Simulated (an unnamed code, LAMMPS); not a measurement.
## Neighbourhoods of single atoms in liquid Al9Ni, relaxed from a frame at 1795 K (100 atoms)

Density of this cell: 2.65 g/cm³. The cell holds 100 atoms: 90 Al and 10 Ni. Its edges and angles: a = 12.363 Å, b = 12.363 Å, c = 12.363 Å, α = 90.0°, β = 90.0°, γ = 90.0°. The starting structure: 100 atoms (90 Al, 10 Ni) placed at random at 2.65 g/cm³, melted at 2295 K for 20 ps at fixed volume with the EAM Ni-Al-H potential (Angelo, Moody and Baskes, Modell. Simul. Mater. Sci. Eng. 3, 289 (1995)). Snapshot at the end of a hold of 20 ps at 1795 K and fixed volume.

Method: Kohn-Sham DFT, PBE, PAW (set soft_2), plane waves (unnamed code; cutoff 420 eV, k-mesh 2×2×2, cold smearing of 0.15 eV, spin polarised, started with 10 parallel moments, ending at 0.0 μB in the cell), at the relaxed geometry.

The whole cell was solved; only parts of it are printed.

A closer look about Ni95, which has 8 bonded neighbours where the commonest count for Ni is 9: 38 atoms, nearest first, numbered in the order of the input, with positions taken from that point.

| atom | x | y | z | distance (Å) | bonds |
| --- | --- | --- | --- | --- | --- |
| Ni95 | 0.00 | 0.00 | 0.00 | 0.00 | 8 |
| Al78 | 1.04 | 1.55 | -1.58 | 2.45 | 10 |
| Al51 | -1.83 | -0.98 | 1.30 | 2.45 | 10 |
| Al16 | 0.61 | -2.26 | -0.80 | 2.48 | 12 |
| Al44 | 1.01 | -0.92 | 2.07 | 2.48 | 11 |
| Al37 | -1.80 | -0.72 | -1.60 | 2.52 | 10 |
| Al18 | -1.55 | 1.90 | -0.63 | 2.53 | 10 |
| Al15 | -0.34 | 1.66 | 1.92 | 2.56 | 11 |
| Al24 | 2.66 | -0.23 | -0.15 | 2.67 | 11 |
| Al57 | 2.56 | 2.55 | 0.86 | 3.71 | 12 |
| Al7 | -0.54 | -3.30 | 1.79 | 3.80 | 11 |
| Al22 | -0.13 | 4.08 | 0.38 | 4.10 | 13 |
| Ni91 | 3.49 | 1.88 | -1.31 | 4.17 | 10 |
| Al68 | 2.72 | 0.19 | -3.18 | 4.18 | 9 |
| Al35 | -0.78 | -0.10 | 4.14 | 4.21 | 9 |
| Al2 | -0.90 | -2.81 | -3.24 | 4.38 | 10 |
| Al43 | -3.80 | -2.22 | -0.35 | 4.42 | 9 |
| Al38 | -0.35 | 3.47 | -2.75 | 4.44 | 11 |
| Al20 | -1.59 | -4.20 | -0.79 | 4.56 | 10 |
| Al69 | -2.83 | 1.82 | -3.14 | 4.60 | 12 |
| Al5 | 2.19 | -3.67 | 1.76 | 4.63 | 11 |
| Ni92 | 0.65 | -4.66 | 0.10 | 4.71 | 9 |
| Al1 | 0.57 | 1.29 | -4.50 | 4.72 | 10 |
| Al59 | 3.84 | -2.77 | -0.72 | 4.79 | 11 |
| Al65 | 3.55 | -1.38 | 3.07 | 4.89 | 11 |
| Al60 | 3.04 | 1.51 | 3.53 | 4.90 | 11 |
| Al71 | 1.16 | 3.80 | 2.94 | 4.94 | 12 |
| Al84 | -2.43 | -2.36 | 3.66 | 4.99 | 9 |
| Ni100 | 4.74 | -0.56 | -1.66 | 5.05 | 10 |
| Al40 | 2.46 | 4.07 | -1.90 | 5.12 | 12 |
| Al45 | 2.00 | -4.17 | -2.28 | 5.16 | 12 |
| Al56 | -4.41 | 2.60 | -0.76 | 5.18 | 9 |
| Al52 | 1.42 | -1.95 | -4.61 | 5.20 | 11 |
| Al77 | -3.40 | -1.28 | -3.93 | 5.35 | 11 |
| Al9 | -2.40 | 4.63 | -1.21 | 5.36 | 11 |
| Al75 | -5.03 | 0.04 | -1.97 | 5.40 | 11 |
| Al10 | -2.11 | 2.29 | 4.41 | 5.40 | 10 |
| Al83 | -1.71 | 4.37 | 2.72 | 5.42 | 11 |

The column of bonds counts only the pairs Al-Al within 3.58 Å, Al-Ni within 3.53 Å, Ni-Ni within 3.58 Å; other neighbours, such as metal atoms beside each other in a compound, aren't counted, and periodic images can show an atom twice.

A closer look about Ni92, picked at random: 22 atoms, nearest first, numbered in the order of the input, with positions taken from that point.

| atom | x | y | z | distance (Å) | bonds |
| --- | --- | --- | --- | --- | --- |
| Ni92 | 0.00 | 0.00 | 0.00 | 0.00 | 9 |
| Al20 | -2.24 | 0.46 | -0.89 | 2.45 | 10 |
| Al5 | 1.54 | 0.99 | 1.66 | 2.47 | 11 |
| Al7 | -1.19 | 1.36 | 1.69 | 2.47 | 11 |
| Al63 | -0.44 | -1.67 | -1.80 | 2.49 | 11 |
| Al89 | 1.45 | -2.02 | 0.48 | 2.53 | 12 |
| Al16 | -0.05 | 2.40 | -0.90 | 2.56 | 12 |
| Al49 | -0.55 | -1.27 | 2.18 | 2.58 | 12 |
| Al45 | 1.35 | 0.49 | -2.38 | 2.78 | 12 |
| Ni98 | -2.51 | -1.65 | 0.61 | 3.07 | 11 |
| Al22 | -0.79 | -3.62 | 0.29 | 3.72 | 13 |
| Al59 | 3.19 | 1.89 | -0.82 | 3.80 | 11 |
| Al19 | 3.48 | -1.30 | -1.23 | 3.92 | 10 |
| Al2 | -1.55 | 1.85 | -3.34 | 4.12 | 10 |
| Al44 | 0.35 | 3.74 | 1.97 | 4.24 | 11 |
| Al4 | -3.39 | -0.45 | 2.54 | 4.26 | 11 |
| Al54 | 1.76 | -1.31 | 3.69 | 4.30 | 12 |
| Al9 | -3.05 | -3.07 | -1.31 | 4.52 | 11 |
| Al40 | 1.80 | -3.63 | -2.00 | 4.52 | 12 |
| Al82 | -0.05 | -0.69 | -4.48 | 4.53 | 12 |
| Al51 | -2.48 | 3.69 | 1.20 | 4.60 | 10 |
| Al90 | 4.28 | 0.97 | 1.50 | 4.64 | 9 |

The column of bonds counts only the pairs Al-Al within 3.58 Å, Al-Ni within 3.53 Å, Ni-Ni within 3.58 Å; other neighbours, such as metal atoms beside each other in a compound, aren't counted, and periodic images can show an atom twice.

Neighbours are counted within 3.58 Å (Al-Al), 3.53 Å (Al-Ni), 3.58 Å (Ni-Ni), the cutoffs taken from the relaxation.

Length of the force by element and coordination:

| element | coordination | atoms | mean length of the force (eV/Å) | spread | least | most |
| --- | --- | --- | --- | --- | --- | --- |
| Al | all | 90 | 0.011 | 0.0045 | 0.0027 | 0.0247 |
| Al | 7 | 1 | 0.0044 | 0 | 0.0044 | 0.0044 |
| Al | 8 | 4 | 0.0117 | 0.0037 | 0.008 | 0.0178 |
| Al | 9 | 18 | 0.0105 | 0.0051 | 0.0027 | 0.0217 |
| Al | 10 | 17 | 0.0104 | 0.0035 | 0.0049 | 0.0184 |
| Al | 11 | 28 | 0.0117 | 0.0046 | 0.0042 | 0.0242 |
| Al | 12 | 18 | 0.0109 | 0.0034 | 0.0072 | 0.018 |
| Al | 13 | 3 | 0.0126 | 0.0087 | 0.0048 | 0.0247 |
| Al | 14 | 1 | 0.0109 | 0 | 0.0109 | 0.0109 |
| Ni | all | 10 | 0.0168 | 0.0066 | 0.0048 | 0.0291 |
| Ni | 8 | 1 | 0.0197 | 0 | 0.0197 | 0.0197 |
| Ni | 9 | 4 | 0.019 | 0.0021 | 0.016 | 0.022 |
| Ni | 10 | 3 | 0.0083 | 0.0026 | 0.0048 | 0.0111 |
| Ni | 11 | 2 | 0.0236 | 0.0055 | 0.0181 | 0.0291 |

In the spin-polarised runs the search for a state of lower energy was switched off. The network of bonds at the start is that of the classical potential that made the cell, and needn't be the one that DFT or experiment would give. The run was spin polarised, started with 10 parallel moments, ending at 0.0 μB in the cell; the starting moments vanished. The moments were started parallel, whereas the real liquid is a paramagnet at this temperature.

Measured cost: 3 min on 16 threads of Arm Neoverse V2, shared host (unnamed code, SCF and DOS, PBE, spin-polarised, Al9Ni, 100 atoms, k-mesh 2×2×2, cutoff 420 eV).

[Hosts, paths, dates, database ids (printed as entryN), source tags and the programs' standing remarks are cut or masked in the printed files.]
